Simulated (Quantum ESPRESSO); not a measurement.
# 1T-HfS2, 1 layer, rectangular cell: a series in strain along the first axis, part 5 of 7

Aim: how the results for 1T-HfS2, 1 layer, rectangular cell change with strain along the first axis.

Quantum ESPRESSO 7.5; plane-wave DFT, PBE, GBRV ultrasoft pseudopotentials.

So far. Step 3 (Relaxing the ions, -4 %): The relaxation lowers the energy by 6 meV an atom. Step 6 (Bands along a path, -4 %): Along this path the valence top lies at Γ and the conduction bottom at Γ.

### 7. Relaxation with pw.x, -3 %

File m1.relax.in:

```
&control
  prefix = 'm1.relax'
  outdir = './out'
  pseudo_dir = './pseudo'
  nstep = 40
  forc_conv_thr = 0.0003
  calculation = 'relax'
  tstress = .true.
/
&system
  ibrav = 0
  nat = 6
  ntyp = 2
  ecutwfc = 50
  ecutrho = 250
  occupations = 'smearing'
  smearing = 'fd'
  degauss = 0.002
/
&electrons
  conv_thr = 1e-09
  mixing_beta = 0.4
  electron_maxstep = 120
  mixing_mode = 'plain'
/
&ions
/
ATOMIC_SPECIES
  S   32.0600  s_pbe_v1.4.uspp.F.UPF
  Hf  178.4900  hf_pbe_v1.uspp.F.UPF
CELL_PARAMETERS angstrom
  3.54506523613000 0.00000000000000 0.00000000000000
  0.00000000000000 6.32755467500000 0.00000000000000
  0.00000000000000 0.00000000000000 18.21215919100000
ATOMIC_POSITIONS crystal
  S   0.500000000000 0.166642535900 0.420767098700
  S   0.000000000000 0.666642506000 0.420767099700
  Hf  0.000000000000 0.000000000000 0.500000000000
  Hf  0.500000000000 0.500000000000 0.500000000000
  S   0.000000000000 0.333357493900 0.579232900300
  S   0.500000000000 0.833357464000 0.579232901300
K_POINTS automatic
  8 4 1 0 0 0
```

Command:

```
$ OMP_NUM_THREADS=1 mpirun -n 4 pw.x -nk 2 -in m1.relax.in > m1.relax.out
```

Output:

```text
[banner, memory and clock lines left out]
Program PWSCF v.7.5 starts
[...]
Message from routine setup:
[...]
number of electrons       =        48.00
     number of Kohn-Sham states=           29
     kinetic-energy cutoff     =      50.0000  Ry
     charge density cutoff     =     250.0000  Ry
[...]
number of k points=    15  Fermi-Dirac smearing, width (Ry)=  0.0020
[...]
Dense  grid:   184009 G-vectors     FFT dimensions: (  36,  64, 180)
[...]
negative rho (up, down):  2.285E-01 0.000E+00
     Starting wfcs are   42 randomized atomic wfcs
[...]
negative rho (up, down):  2.215E-01 0.000E+00
[...]
estimated scf accuracy    <       2.11488122 Ry
[...]
negative rho (up, down):  2.207E-01 0.000E+00
[...]
estimated scf accuracy    <       0.40601635 Ry
[...]
negative rho (up, down):  2.222E-01 0.000E+00
[...]
estimated scf accuracy    <       0.04344805 Ry
[...]
negative rho (up, down):  2.242E-01 0.000E+00
[...]
estimated scf accuracy    <       0.01617298 Ry
[...]
negative rho (up, down):  2.243E-01 0.000E+00
[...]
estimated scf accuracy    <       0.01017073 Ry
[...]
negative rho (up, down):  2.250E-01 0.000E+00
[...]
estimated scf accuracy    <       0.00067730 Ry
[...]
negative rho (up, down):  2.251E-01 0.000E+00
[...]
estimated scf accuracy    <       0.00013800 Ry
[...]
negative rho (up, down):  2.251E-01 0.000E+00
[...]
estimated scf accuracy    <       0.00000538 Ry
[...]
negative rho (up, down):  2.251E-01 0.000E+00
[...]
estimated scf accuracy    <       0.00000061 Ry
[...]
negative rho (up, down):  2.251E-01 0.000E+00
[...]
estimated scf accuracy    <       0.00000030 Ry
[...]
negative rho (up, down):  2.251E-01 0.000E+00
[...]
estimated scf accuracy    <       0.00000001 Ry
[...]
negative rho (up, down):  2.251E-01 0.000E+00
[...]
estimated scf accuracy    <          4.6E-09 Ry
[...]
negative rho (up, down):  2.251E-01 0.000E+00
[...]
the Fermi energy is    -1.2414 ev
!    total energy              =    -415.01770389 Ry
     estimated scf accuracy    <          7.6E-10 Ry
     smearing contrib. (-TS)   =      -0.00000000 Ry
     internal energy E=F+TS    =    -415.01770389 Ry
[...]
one-electron contribution =   -1310.38533814 Ry
     hartree contribution      =     654.90587819 Ry
     xc contribution           =    -185.37745806 Ry
     ewald contribution        =     425.83921412 Ry
     convergence has been achieved in  13 iterations
     negative rho (up, down):  2.251E-01 0.000E+00
[...]
Total force =     0.026283     Total SCF correction =     0.000050
[...]
negative rho (up, down):  2.251E-01 0.000E+00
[...]
negative rho (up, down):  2.251E-01 0.000E+00
[...]
negative rho (up, down):  2.251E-01 0.000E+00
[...]
estimated scf accuracy    <       0.00005750 Ry
[...]
negative rho (up, down):  2.251E-01 0.000E+00
[...]
estimated scf accuracy    <       0.00001056 Ry
[...]
negative rho (up, down):  2.251E-01 0.000E+00
[...]
estimated scf accuracy    <       0.00000122 Ry
[...]
negative rho (up, down):  2.251E-01 0.000E+00
[...]
estimated scf accuracy    <       0.00000097 Ry
[...]
negative rho (up, down):  2.251E-01 0.000E+00
[...]
estimated scf accuracy    <       0.00000012 Ry
[...]
negative rho (up, down):  2.251E-01 0.000E+00
[...]
estimated scf accuracy    <          3.3E-09 Ry
[...]
negative rho (up, down):  2.251E-01 0.000E+00
[...]
the Fermi energy is    -1.2650 ev
!    total energy              =    -415.01830660 Ry
     estimated scf accuracy    <          6.0E-10 Ry
     smearing contrib. (-TS)   =      -0.00000000 Ry
     internal energy E=F+TS    =    -415.01830660 Ry
[...]
one-electron contribution =   -1308.07551753 Ry
     hartree contribution      =     653.74276519 Ry
     xc contribution           =    -185.36090908 Ry
     ewald contribution        =     424.67535481 Ry
     convergence has been achieved in   7 iterations
     negative rho (up, down):  2.251E-01 0.000E+00
[...]
Total force =     0.019590     Total SCF correction =     0.000034
[...]
negative rho (up, down):  2.251E-01 0.000E+00
[...]
negative rho (up, down):  2.251E-01 0.000E+00
[...]
negative rho (up, down):  2.251E-01 0.000E+00
[...]
estimated scf accuracy    <       0.00006841 Ry
[...]
negative rho (up, down):  2.251E-01 0.000E+00
[...]
estimated scf accuracy    <       0.00001289 Ry
[...]
negative rho (up, down):  2.251E-01 0.000E+00
[...]
estimated scf accuracy    <       0.00000150 Ry
[...]
negative rho (up, down):  2.251E-01 0.000E+00
[...]
estimated scf accuracy    <       0.00000118 Ry
[...]
negative rho (up, down):  2.251E-01 0.000E+00
[...]
estimated scf accuracy    <       0.00000018 Ry
[...]
negative rho (up, down):  2.251E-01 0.000E+00
[...]
estimated scf accuracy    <          4.5E-09 Ry
[...]
negative rho (up, down):  2.251E-01 0.000E+00
[...]
estimated scf accuracy    <          7.7E-10 Ry
[...]
negative rho (up, down):  2.251E-01 0.000E+00
[...]
estimated scf accuracy    <          8.6E-11 Ry
[...]
negative rho (up, down):  2.251E-01 0.000E+00
[...]
estimated scf accuracy    <          1.2E-10 Ry
[...]
negative rho (up, down):  2.251E-01 0.000E+00
[...]
the Fermi energy is    -1.2555 ev
!    total energy              =    -415.01876842 Ry
     estimated scf accuracy    <          9.2E-12 Ry
     smearing contrib. (-TS)   =      -0.00000000 Ry
     internal energy E=F+TS    =    -415.01876842 Ry
[...]
one-electron contribution =   -1305.56494482 Ry
     hartree contribution      =     652.47885463 Ry
     xc contribution           =    -185.34297390 Ry
     ewald contribution        =     423.41029567 Ry
     convergence has been achieved in  10 iterations
     negative rho (up, down):  2.251E-01 0.000E+00
[...]
Total force =     0.012391     Total SCF correction =     0.000007
[...]
negative rho (up, down):  2.251E-01 0.000E+00
[...]
negative rho (up, down):  2.251E-01 0.000E+00
[...]
negative rho (up, down):  2.252E-01 0.000E+00
[...]
estimated scf accuracy    <       0.00016466 Ry
[...]
negative rho (up, down):  2.252E-01 0.000E+00
[...]
estimated scf accuracy    <       0.00004136 Ry
[...]
negative rho (up, down):  2.252E-01 0.000E+00
[...]
estimated scf accuracy    <       0.00000407 Ry
[...]
negative rho (up, down):  2.252E-01 0.000E+00
[...]
estimated scf accuracy    <          7.6E-09 Ry
[...]
negative rho (up, down):  2.252E-01 0.000E+00
[...]
estimated scf accuracy    <          1.7E-09 Ry
[...]
negative rho (up, down):  2.252E-01 0.000E+00
[...]
estimated scf accuracy    <          2.7E-10 Ry
[...]
negative rho (up, down):  2.252E-01 0.000E+00
[...]
estimated scf accuracy    <          6.1E-11 Ry
[...]
negative rho (up, down):  2.252E-01 0.000E+00
[...]
the Fermi energy is    -1.2663 ev
!    total energy              =    -415.01907569 Ry
     estimated scf accuracy    <          2.2E-11 Ry
     smearing contrib. (-TS)   =      -0.00000000 Ry
     internal energy E=F+TS    =    -415.01907569 Ry
[...]
one-electron contribution =   -1301.86580833 Ry
     hartree contribution      =     650.61679608 Ry
     xc contribution           =    -185.31668364 Ry
     ewald contribution        =     421.54662020 Ry
     convergence has been achieved in  11 iterations
     negative rho (up, down):  2.252E-01 0.000E+00
[...]
Total force =     0.002464     Total SCF correction =     0.000013
[...]
negative rho (up, down):  2.252E-01 0.000E+00
[...]
negative rho (up, down):  2.252E-01 0.000E+00
[...]
negative rho (up, down):  2.252E-01 0.000E+00
[...]
estimated scf accuracy    <       0.00000533 Ry
[...]
negative rho (up, down):  2.252E-01 0.000E+00
[...]
estimated scf accuracy    <       0.00000139 Ry
[...]
negative rho (up, down):  2.252E-01 0.000E+00
[...]
estimated scf accuracy    <       0.00000014 Ry
[...]
negative rho (up, down):  2.252E-01 0.000E+00
[...]
estimated scf accuracy    <       0.00000012 Ry
[...]
negative rho (up, down):  2.252E-01 0.000E+00
[...]
estimated scf accuracy    <       0.00000004 Ry
[...]
negative rho (up, down):  2.252E-01 0.000E+00
[...]
estimated scf accuracy    <          4.6E-09 Ry
[...]
negative rho (up, down):  2.252E-01 0.000E+00
[...]
estimated scf accuracy    <          9.7E-11 Ry
[...]
negative rho (up, down):  2.252E-01 0.000E+00
[...]
estimated scf accuracy    <          3.9E-10 Ry
[...]
negative rho (up, down):  2.252E-01 0.000E+00
[...]
estimated scf accuracy    <          8.3E-11 Ry
[...]
negative rho (up, down):  2.252E-01 0.000E+00
[...]
the Fermi energy is    -1.2719 ev
!    total energy              =    -415.01908589 Ry
     estimated scf accuracy    <          3.3E-12 Ry
     smearing contrib. (-TS)   =      -0.00000000 Ry
     internal energy E=F+TS    =    -415.01908589 Ry
[...]
one-electron contribution =   -1301.28107356 Ry
     hartree contribution      =     650.32245434 Ry
     xc contribution           =    -185.31250839 Ry
     ewald contribution        =     421.25204172 Ry
     convergence has been achieved in  10 iterations
     negative rho (up, down):  2.252E-01 0.000E+00
[...]
Total force =     0.001614     Total SCF correction =     0.000005
[...]
negative rho (up, down):  2.252E-01 0.000E+00
[...]
negative rho (up, down):  2.252E-01 0.000E+00
[...]
negative rho (up, down):  2.252E-01 0.000E+00
[...]
estimated scf accuracy    <       0.00000053 Ry
[...]
negative rho (up, down):  2.252E-01 0.000E+00
[...]
estimated scf accuracy    <       0.00000008 Ry
[...]
negative rho (up, down):  2.252E-01 0.000E+00
[...]
estimated scf accuracy    <       0.00000001 Ry
[...]
negative rho (up, down):  2.252E-01 0.000E+00
[...]
estimated scf accuracy    <          2.9E-09 Ry
[...]
negative rho (up, down):  2.252E-01 0.000E+00
[...]
estimated scf accuracy    <          6.8E-10 Ry
[...]
negative rho (up, down):  2.252E-01 0.000E+00
[...]
estimated scf accuracy    <          1.1E-10 Ry
[...]
negative rho (up, down):  2.252E-01 0.000E+00
[...]
estimated scf accuracy    <          1.6E-10 Ry
[...]
negative rho (up, down):  2.252E-01 0.000E+00
[...]
the Fermi energy is    -1.2711 ev
!    total energy              =    -415.01908900 Ry
     estimated scf accuracy    <          2.2E-12 Ry
     smearing contrib. (-TS)   =      -0.00000000 Ry
     internal energy E=F+TS    =    -415.01908900 Ry
[...]
one-electron contribution =   -1301.22152527 Ry
     hartree contribution      =     650.29243228 Ry
     xc contribution           =    -185.31204189 Ry
     ewald contribution        =     421.22204588 Ry
     convergence has been achieved in   8 iterations
     negative rho (up, down):  2.252E-01 0.000E+00
[...]
Total force =     0.001335     Total SCF correction =     0.000003
[...]
negative rho (up, down):  2.252E-01 0.000E+00
[...]
negative rho (up, down):  2.252E-01 0.000E+00
[...]
negative rho (up, down):  2.252E-01 0.000E+00
[...]
estimated scf accuracy    <       0.00000062 Ry
[...]
negative rho (up, down):  2.252E-01 0.000E+00
[...]
estimated scf accuracy    <       0.00000009 Ry
[...]
negative rho (up, down):  2.252E-01 0.000E+00
[...]
estimated scf accuracy    <       0.00000001 Ry
[...]
negative rho (up, down):  2.252E-01 0.000E+00
[...]
estimated scf accuracy    <          3.8E-09 Ry
[...]
negative rho (up, down):  2.252E-01 0.000E+00
[...]
estimated scf accuracy    <          1.2E-09 Ry
[...]
negative rho (up, down):  2.252E-01 0.000E+00
[...]
estimated scf accuracy    <          1.7E-10 Ry
[...]
negative rho (up, down):  2.252E-01 0.000E+00
[...]
estimated scf accuracy    <          2.4E-10 Ry
[...]
negative rho (up, down):  2.252E-01 0.000E+00
[...]
estimated scf accuracy    <          1.1E-11 Ry
[...]
negative rho (up, down):  2.252E-01 0.000E+00
[...]
the Fermi energy is    -1.2706 ev
!    total energy              =    -415.01909206 Ry
     estimated scf accuracy    <          3.6E-13 Ry
     smearing contrib. (-TS)   =      -0.00000000 Ry
     internal energy E=F+TS    =    -415.01909206 Ry
[...]
one-electron contribution =   -1301.28419288 Ry
     hartree contribution      =     650.32389195 Ry
     xc contribution           =    -185.31242429 Ry
     ewald contribution        =     421.25363316 Ry
     convergence has been achieved in   9 iterations
     negative rho (up, down):  2.252E-01 0.000E+00
[...]
Total force =     0.000895     Total SCF correction =     0.000001
[...]
negative rho (up, down):  2.252E-01 0.000E+00
[...]
negative rho (up, down):  2.252E-01 0.000E+00
[...]
negative rho (up, down):  2.252E-01 0.000E+00
[...]
estimated scf accuracy    <       0.00000147 Ry
[...]
negative rho (up, down):  2.252E-01 0.000E+00
[...]
estimated scf accuracy    <       0.00000027 Ry
[...]
negative rho (up, down):  2.252E-01 0.000E+00
[...]
estimated scf accuracy    <       0.00000004 Ry
[...]
negative rho (up, down):  2.252E-01 0.000E+00
[...]
estimated scf accuracy    <          6.9E-09 Ry
[...]
negative rho (up, down):  2.252E-01 0.000E+00
[...]
estimated scf accuracy    <          2.5E-09 Ry
[...]
negative rho (up, down):  2.252E-01 0.000E+00
[...]
estimated scf accuracy    <          3.9E-11 Ry
[...]
negative rho (up, down):  2.252E-01 0.000E+00
[...]
estimated scf accuracy    <          1.2E-10 Ry
[...]
negative rho (up, down):  2.252E-01 0.000E+00
[...]
the Fermi energy is    -1.2702 ev
!    total energy              =    -415.01909413 Ry
     estimated scf accuracy    <          1.1E-12 Ry
     smearing contrib. (-TS)   =      -0.00000000 Ry
     internal energy E=F+TS    =    -415.01909413 Ry
[...]
one-electron contribution =   -1301.48915668 Ry
     hartree contribution      =     650.42692187 Ry
     xc contribution           =    -185.31378281 Ry
     ewald contribution        =     421.35692350 Ry
     convergence has been achieved in   8 iterations
     negative rho (up, down):  2.252E-01 0.000E+00
[...]
Total force =     0.000154     Total SCF correction =     0.000001
[...]
negative rho (up, down):  2.252E-01 0.000E+00
[...]
```

Wall time 8 min (4 MPI ranks of Arm Neoverse V1, shared host); peak memory 1.7 GiB; 32 min of CPU time.

Relaxation path:

```csv
step,energy less that of the first step (eV),largest force (eV/Å)
1,0.0000,0.3379
2,-0.0082,0.2519
3,-0.0145,0.1593
4,-0.0187,0.0317
5,-0.0188,0.0208
6,-0.0188,0.0172
7,-0.0189,0.0115
8,-0.0189,0.0020
```

The atoms that moved most (Å):

```csv
atom,dx,dy,dz,length
S5,0.000,-0.014,0.025,0.029
S2,0.000,0.014,-0.025,0.029
S1,0.000,0.014,-0.025,0.029
S6,0.000,-0.014,0.025,0.029
```

The relaxation lowers the energy by 3 meV an atom.

This step gave:

| Quantity | Value |
| --- | --- |
| free energy | -5646.6224 eV |
| Fermi energy | -1.270 eV |

### 8. SCF with pw.x, -3 %

File m1.scf.in:

```
&control
  prefix = 'm1.scf'
  outdir = './out'
  pseudo_dir = './pseudo'
  calculation = 'scf'
  tprnfor = .true.
/
&system
  ibrav = 0
  nat = 6
  ntyp = 2
  ecutwfc = 40
  ecutrho = 200
  occupations = 'smearing'
  smearing = 'fd'
  degauss = 0.002
  nbnd = 28
/
&electrons
  conv_thr = 1e-09
  mixing_beta = 0.4
  electron_maxstep = 120
  mixing_mode = 'plain'
/
ATOMIC_SPECIES
  S   32.0600  s_pbe_v1.4.uspp.F.UPF
  Hf  178.4900  hf_pbe_v1.uspp.F.UPF
CELL_PARAMETERS angstrom
  3.54506523613000 0.00000000000000 0.00000000000000
  0.00000000000000 6.32755467500000 0.00000000000000
  0.00000000000000 0.00000000000000 18.21215919100000
ATOMIC_POSITIONS crystal
  S   0.500000000000 0.168873090100 0.419390935500
  S   0.000000000000 0.668873182100 0.419390924200
  Hf  0.000000000000 0.000000000000 0.500000000000
  Hf  0.500000000000 0.500000000000 0.500000000000
  S   0.000000000000 0.331126817800 0.580609075800
  S   0.500000000000 0.831126909800 0.580609064500
K_POINTS automatic
  8 4 1 0 0 0
```

Command:

```
$ OMP_NUM_THREADS=1 mpirun -n 4 pw.x -nk 2 -in m1.scf.in > m1.scf.out
```

Output:

```text
[banner, memory and clock lines left out]
Program PWSCF v.7.5 starts
[...]
Message from routine setup:
[...]
number of electrons       =        48.00
     number of Kohn-Sham states=           28
     kinetic-energy cutoff     =      40.0000  Ry
     charge density cutoff     =     200.0000  Ry
[...]
number of k points=    15  Fermi-Dirac smearing, width (Ry)=  0.0020
[...]
Dense  grid:   131569 G-vectors     FFT dimensions: (  32,  54, 160)
[...]
negative rho (up, down):  2.362E-01 0.000E+00
     Starting wfcs are   42 randomized atomic wfcs
[...]
negative rho (up, down):  2.275E-01 0.000E+00
[...]
estimated scf accuracy    <       2.11330368 Ry
[...]
negative rho (up, down):  2.262E-01 0.000E+00
[...]
estimated scf accuracy    <       0.41494696 Ry
[...]
negative rho (up, down):  2.274E-01 0.000E+00
[...]
estimated scf accuracy    <       0.04594015 Ry
[...]
negative rho (up, down):  2.295E-01 0.000E+00
[...]
estimated scf accuracy    <       0.01423908 Ry
[...]
negative rho (up, down):  2.293E-01 0.000E+00
[...]
estimated scf accuracy    <       0.00641268 Ry
[...]
negative rho (up, down):  2.299E-01 0.000E+00
[...]
estimated scf accuracy    <       0.00064937 Ry
[...]
negative rho (up, down):  2.299E-01 0.000E+00
[...]
estimated scf accuracy    <       0.00013403 Ry
[...]
negative rho (up, down):  2.299E-01 0.000E+00
[...]
estimated scf accuracy    <       0.00001104 Ry
[...]
negative rho (up, down):  2.299E-01 0.000E+00
[...]
estimated scf accuracy    <       0.00000103 Ry
[...]
negative rho (up, down):  2.299E-01 0.000E+00
[...]
estimated scf accuracy    <       0.00000017 Ry
[...]
negative rho (up, down):  2.299E-01 0.000E+00
[...]
estimated scf accuracy    <       0.00000005 Ry
[...]
negative rho (up, down):  2.299E-01 0.000E+00
[...]
estimated scf accuracy    <          3.8E-09 Ry
[...]
negative rho (up, down):  2.299E-01 0.000E+00
[...]
estimated scf accuracy    <          1.3E-09 Ry
[...]
negative rho (up, down):  2.299E-01 0.000E+00
[...]
the Fermi energy is    -1.2698 ev
!    total energy              =    -415.01780588 Ry
     estimated scf accuracy    <          3.3E-10 Ry
     smearing contrib. (-TS)   =      -0.00000000 Ry
     internal energy E=F+TS    =    -415.01780588 Ry
[...]
one-electron contribution =   -1301.45718786 Ry
     hartree contribution      =     650.40198548 Ry
     xc contribution           =    -185.31952703 Ry
     ewald contribution        =     421.35692353 Ry
     convergence has been achieved in  14 iterations
     negative rho (up, down):  2.299E-01 0.000E+00
[...]
Total force =     0.000421     Total SCF correction =     0.000031
[...]
```

It took 59 s on 4 MPI ranks; peak memory 1.2 GiB.

This step gave:

* free energy: -5646.6049 eV
* valence top, on the run's zero: -1.791 eV
* conduction bottom, on the run's zero: -0.7430 eV
* gap by band count: 1.048 eV

(Part 5 of 7 ends here.)

[Logs are printed without paths, hosts, clocks, repeated set-up lines and the standing remarks that a program may print on its own settings, such as how far it seeks lower states.]

[Hosts, paths, dates, database ids (printed as entryN), source tags and the programs' standing remarks are cut or masked in the printed files.]

[Maps of the electrostatic potential energy from the unnamed code leave out the sawtooth potential of an applied field or a dipole correction, so their vacuum need not be flat; planar profiles and work functions include it.]
